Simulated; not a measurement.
# Stretching the Te chain started as a zigzag, part 2 of 2

Wanted: energy, moment and open channels of the Te chain started as a zigzag from 12 % compression to 30 % stretch.

DFT PBE, plane waves, PAW; relaxation of a chain's period (the session's first sound run).

So far, conductance of the lead as this run defines it (G₀): step 4 (At a set period, period over the relaxed period 0.88 …) 1.51; step 6 (period over the relaxed period 0.92, k-mesh 1×1×19) 1.99; step 8 (period over the relaxed period 0.96, k-mesh 1×1×18) 2.00; step 10 (period over the relaxed period 1, k-mesh 1×1×17) 2.00; step 12 (period over the relaxed period 1.04, k-mesh 1×1×17) 2.00.

### 14. The chain at a fixed length, period over the relaxed period 1.08, k-mesh 1×1×16

This step: DFT PBE, plane waves, PAW; channels and complex bands of a perfect chain.

The period is set to 1.08 times the relaxed one: the two rows can move towards or away from each other, so bond angles take up part of the strain.

Input file input.yaml:

```yaml
crystal:
  lattice:
    - [9.0, 0.0, 0.0]
    - [0.0, 7.5, 0.0]
    - [0.0, 0.0, 5.0923926975]
  atoms:
    - { symbol: Te, position: [0.4302636683, 0.5, 0.0], spin: 0.3 }
    - { symbol: Te, position: [0.5697363317, 0.5, 0.5], spin: 0.3 }
magnetization:
  spin_polarized: true
kpoints:
  mp_grid: { grid: [1, 1, 16] }
scf:
  occupations: { method: fermi_dirac, width: 0.05 }
hamiltonian:
  xc: pbe
output:
  transmission:
    e_range: [-2, 2]
    de: 0.035
    kmesh: [1, 1]
    reduced_basis: true
    leads: [[0, 0]]
  stress: true
```

On the command line:

```console
> dft run input.yaml --threads 4 --pin off --max-ram 8192MiB --backend cpu --events-out ev --progress --plain --runs-dir out
```

Elapsed: 72 s, on 4 threads of Arm Neoverse V2, shared host; peak memory 0.62 GiB; 2.7 min of CPU time.

At the computed energy nearest the Fermi level there are 2 spin-up and 2 spin-down channels, and the thermal average gives 2.00 G₀. The change of length costs 0.116 eV a cell and leaves no moment.

For the conductance of the lead as this run defines it, step 4 gave 1.51 G₀; this run, with period over the relaxed period 1.08 and k-mesh 1×1×16, gives 2.00 G₀ (+32 %).

### 15. Strain along the wire, period over the relaxed period 1.13, k-mesh 1×1×16

This step: DFT PBE, plane waves, PAW; relaxation at a fixed period.

The period is set to 1.13 times the relaxed one and the atoms relax within it: the two rows can move towards or away from each other, so bond angles take up part of the strain.

The cell differs from the one that the last finished run ended in (c 5.092 → 5.328 Å).

input.yaml, the sections that differ from step 14:

```yaml
crystal:
  lattice:
    - [9.0, 0.0, 0.0]
    - [0.0, 7.5, 0.0]
    - [0.0, 0.0, 5.3281516187]
  atoms:
    - { symbol: Te, position: [0.419377527, 0.5, 0.0], spin: 0.3 }
    - { symbol: Te, position: [0.580622473, 0.5, 0.5], spin: 0.3 }
relax:
  max_steps: 40
# magnetization, kpoints, scf, hamiltonian: as in step 14
# output: removed
```

Wall time 20 s (4 threads); peak memory 0.62 GiB; 42 s of CPU time.

The relaxation ends 86 meV an atom lower, with a largest force component of 1.1e-4 eV/Å.

### 16. At a set period, period over the relaxed period 1.13, k-mesh 1×1×16

This step: DFT PBE, plane waves, PAW; channels and complex bands of a perfect chain.

The period is set to 1.13 times the relaxed one: the two rows can move towards or away from each other, so bond angles take up part of the strain.

input.yaml, the sections that differ from step 15:

```yaml
crystal:
  lattice:
    - [9.0, 0.0, 0.0]
    - [0.0, 7.5, 0.0]
    - [0.0, 0.0, 5.3281516187]
  atoms:
    - { symbol: Te, position: [0.436108421, 0.5, 0.0], spin: 0.3 }
    - { symbol: Te, position: [0.563891579, 0.5, 0.5], spin: 0.3 }
output:
  transmission:
    e_range: [-2, 2]
    de: 0.035
    kmesh: [1, 1]
    reduced_basis: true
    leads: [[0, 0]]
  stress: true
# magnetization, kpoints, scf, hamiltonian: as in step 15
# relax: removed
```

It took 67 s on 4 threads; peak memory 0.61 GiB.

At the computed energy nearest the Fermi level there are 2 spin-up and 2 spin-down channels, and the thermal average gives 2.00 G₀. The change of length costs 0.284 eV a cell and leaves no moment.

### 17. Strain along the wire, period over the relaxed period 1.2, k-mesh 1×1×15

This step: DFT PBE, plane waves, PAW; relaxation at a fixed period.

The period is set to 1.2 times the relaxed one and the atoms relax within it: the two rows can move towards or away from each other, so bond angles take up part of the strain.

The cell differs from the one that the last finished run ended in (c 5.328 → 5.658 Å).

input.yaml, the sections that differ from step 16:

```yaml
crystal:
  lattice:
    - [9.0, 0.0, 0.0]
    - [0.0, 7.5, 0.0]
    - [0.0, 0.0, 5.6582141084]
  atoms:
    - { symbol: Te, position: [0.419377527, 0.5, 0.0], spin: 0.3 }
    - { symbol: Te, position: [0.580622473, 0.5, 0.5], spin: 0.3 }
kpoints:
  mp_grid: { grid: [1, 1, 15] }
relax:
  max_steps: 40
# magnetization, scf, hamiltonian: as in step 16
# output: removed
```

Elapsed: 33 s, on 4 threads; peak memory 0.64 GiB; 74 s of CPU time.

The relaxation ends 175 meV an atom lower, with a largest force component of 6.0e-4 eV/Å.

### 18. At a set period, period over the relaxed period 1.2, k-mesh 1×1×15

This step: DFT PBE, plane waves, PAW; channels and complex bands of a perfect chain.

The period is set to 1.2 times the relaxed one: the two rows can move towards or away from each other, so bond angles take up part of the strain.

input.yaml, the sections that differ from step 17:

```yaml
crystal:
  lattice:
    - [9.0, 0.0, 0.0]
    - [0.0, 7.5, 0.0]
    - [0.0, 0.0, 5.6582141084]
  atoms:
    - { symbol: Te, position: [0.4708217274, 0.5, 0.0], spin: 0.3 }
    - { symbol: Te, position: [0.5291782726, 0.5, 0.5], spin: 0.3 }
output:
  transmission:
    e_range: [-2, 2]
    de: 0.035
    kmesh: [1, 1]
    reduced_basis: true
    leads: [[0, 0]]
  stress: true
# magnetization, kpoints, scf, hamiltonian: as in step 17
# relax: removed
```

It took 50 s on 4 threads; peak memory 0.64 GiB.

At the computed energy nearest the Fermi level there are 3 spin-up and 3 spin-down channels, and the thermal average gives 3.00 G₀. The change of length costs 0.575 eV a cell and leaves no moment.

For the conductance of the lead as this run defines it, step 4 gave 1.51 G₀; this run, with period over the relaxed period 1.2 and k-mesh 1×1×15, gives 3.00 G₀ (+98 %).

### 19. Strain along the wire, period over the relaxed period 1.3, k-mesh 1×1×14

This step: DFT PBE, plane waves, PAW; relaxation at a fixed period.

The period is set to 1.3 times the relaxed one and the atoms relax within it: the two rows can move towards or away from each other, so bond angles take up part of the strain.

The cell differs from the one that the last finished run ended in (c 5.658 → 6.130 Å).

input.yaml, the sections that differ from step 18:

```yaml
crystal:
  lattice:
    - [9.0, 0.0, 0.0]
    - [0.0, 7.5, 0.0]
    - [0.0, 0.0, 6.1297319507]
  atoms:
    - { symbol: Te, position: [0.419377527, 0.5, 0.0], spin: 0.3 }
    - { symbol: Te, position: [0.580622473, 0.5, 0.5], spin: 0.3 }
kpoints:
  mp_grid: { grid: [1, 1, 14] }
relax:
  max_steps: 40
# magnetization, scf, hamiltonian: as in step 18
# output: removed
```

Wall time 39 s (4 threads); peak memory 0.68 GiB; 93 s of CPU time.

The relaxation ends 319 meV an atom lower, with a largest force component of 0.0012 eV/Å.

### 20. Side by side

Times are for 4 threads of Arm Neoverse V2, shared host. The series side by side:

| no. | period over the relaxed period | k-mesh | free energy less the lowest (eV) | time | memory (GiB) |
| --- | --- | --- | --- | --- | --- |
| 1 | 0.88 | 1×1×20 | 0.1726 | 33 s | 0.57 |
| 2 | 0.92 | 1×1×19 | 0.1008 | 30 s | 0.57 |
| 3 | 0.96 | 1×1×18 | 0.03960 | 19 s | 0.59 |
| 4 | 1 | 1×1×17 | 0 | 11 s | 0.57 |
| 5 | 1.04 | 1×1×17 | 0.02872 | 16 s | 0.61 |
| 6 | 1.08 | 1×1×16 | 0.1118 | 22 s | 0.61 |
| 7 | 1.13 | 1×1×16 | 0.2838 | 20 s | 0.62 |
| 8 | 1.2 | 1×1×15 | 0.5706 | 33 s | 0.64 |
| 9 | 1.3 | 1×1×14 | 1.026 | 39 s | 0.68 |

### 21. The chain at a fixed length, period over the relaxed period 1.3, k-mesh 1×1×14

This step: DFT PBE, plane waves, PAW; channels and complex bands of a perfect chain.

The period is set to 1.3 times the relaxed one: the two rows can move towards or away from each other, so bond angles take up part of the strain.

input.yaml, the sections that differ from step 19:

```yaml
crystal:
  lattice:
    - [9.0, 0.0, 0.0]
    - [0.0, 7.5, 0.0]
    - [0.0, 0.0, 6.1297319507]
  atoms:
    - { symbol: Te, position: [0.500074103, 0.5, 0.0], spin: 0.3 }
    - { symbol: Te, position: [0.499925897, 0.5, 0.5], spin: 0.3 }
output:
  transmission:
    e_range: [-2, 2]
    de: 0.035
    kmesh: [1, 1]
    reduced_basis: true
    leads: [[0, 0]]
  stress: true
# magnetization, kpoints, scf, hamiltonian: as in step 19
# relax: removed
```

Wall time 47 s (4 threads); peak memory 0.67 GiB; 2.1 min of CPU time.

At the computed energy nearest the Fermi level there are 3 spin-up and 3 spin-down channels, and the thermal average gives 3.00 G₀. The change of length costs 1.033 eV a cell and leaves no moment.

Between step 4 and this run (period over the relaxed period 1.3 and k-mesh 1×1×14) the value for the conductance of the lead as this run defines it moves from 1.51 G₀ to 3.00 G₀ (+98 %).

### 22. Comparing the runs

Times are for 4 threads of Arm Neoverse V2, shared host. The runs compared:

| no. | period over the relaxed period | conductance of the lead as this run defines it (G₀) | absolute moment (μB) | energy at zero smearing less the lowest (eV) | time | memory (GiB) |
| --- | --- | --- | --- | --- | --- | --- |
| 1 | 0.88 | 1.512 | 0.2233 | 0.1775 | 96 s | 0.67 |
| 2 | 0.92 | 1.993 | 0 | 0.1061 | 86 s | 0.65 |
| 3 | 0.96 | 2.000 | 0 | 0.04533 | 74 s | 0.61 |
| 4 | 1 | 2.000 | 0 | 0 | 63 s | 0.59 |
| 5 | 1.04 | 2.000 | 0 | 0.03155 | 72 s | 0.62 |
| 6 | 1.08 | 2.000 | 0 | 0.1162 | 72 s | 0.62 |
| 7 | 1.13 | 2.000 | 0 | 0.2839 | 67 s | 0.61 |
| 8 | 1.2 | 3.000 | 0 | 0.5753 | 50 s | 0.64 |
| 9 | 1.3 | 3.000 | 0 | 1.033 | 47 s | 0.67 |

### 23. A repeat with changed settings

This step: DFT PBE, plane waves, PAW; channels and complex bands of a perfect chain; changed: scf.occupations.method = "fermi_dirac", scf.occupations.width = 0.2.

The atoms of the run at the relaxed period are kept and the input is varied, to see whether the result depends on it.

input.yaml, the sections that differ from step 21:

```yaml
crystal:
  lattice:
    - [9.0, 0.0, 0.0]
    - [0.0, 7.5, 0.0]
    - [0.0, 0.0, 4.7151784236]
  atoms:
    - { symbol: Te, position: [0.4201330306, 0.5, 0.0], spin: 0.3 }
    - { symbol: Te, position: [0.5798669694, 0.5, 0.5], spin: 0.3 }
kpoints:
  mp_grid: { grid: [1, 1, 17] }
scf:
  occupations: { method: fermi_dirac, width: 0.2 }
# magnetization, hamiltonian, output: as in step 21
```

Wall time 53 s (4 threads); peak memory 0.6 GiB; 2.4 min of CPU time.

Residual by cycle:

cycle, log10 residual and a bar from the least value:
```
        1       -0.9 ##############################
        2       -1.2 #############################
        3       -2.9 ########################
        5       -4.3 ####################
        6       -5.5 #################
        7       -6.3 ###############
        8       -6.6 ##############
        9       -8.2 #########
       10       -8.5 ########
       12       -7.7 ###########
       13      -10.8 ##
       14      -11.4
```

The run finished with changed settings (scf.occupations.method = "fermi_dirac" and scf.occupations.width = 0.2); it serves as a test.

### 24. What came out

| Item | Value |
| --- | --- |
| relaxed cell length | 4.715 Å |
| conductance at period × 0.88 | 1.51 G₀ |
| conductance at period × 1.0 | 2.00 G₀ |
| conductance at period × 1.13 | 2.00 G₀ |
| conductance at period × 1.3 | 3.00 G₀ |
| absolute moment at period × 0.88 | 0.223 μB |
| absolute moment at period × 1.0 | 0 μB |
| absolute moment at period × 1.3 | 0 μB |

**Reading.** The conductance goes from 1.51 G₀ at the shortest period to 3.00 G₀ at the longest, as band edges move through the Fermi level. At the relaxed period it forms two rows 1.45 Å apart, with 2.77 Å between atoms of unlike rows and 4.72 Å along a row: a zigzag. Transport is coherent and elastic here: the atoms are frozen, so scattering by vibrations plays no part. Spin-orbit coupling is left out, which matters for the bands of heavy atoms. No search over magnetic orders was made; another may lie lower.

[Logs are printed without paths, hosts, clocks, repeated set-up lines and the standing remarks that a program may print on its own settings, such as how far it seeks lower states.]

[Hosts, paths, dates, database ids (printed as entryN), source tags and the programs' standing remarks are cut or masked in the printed files.]
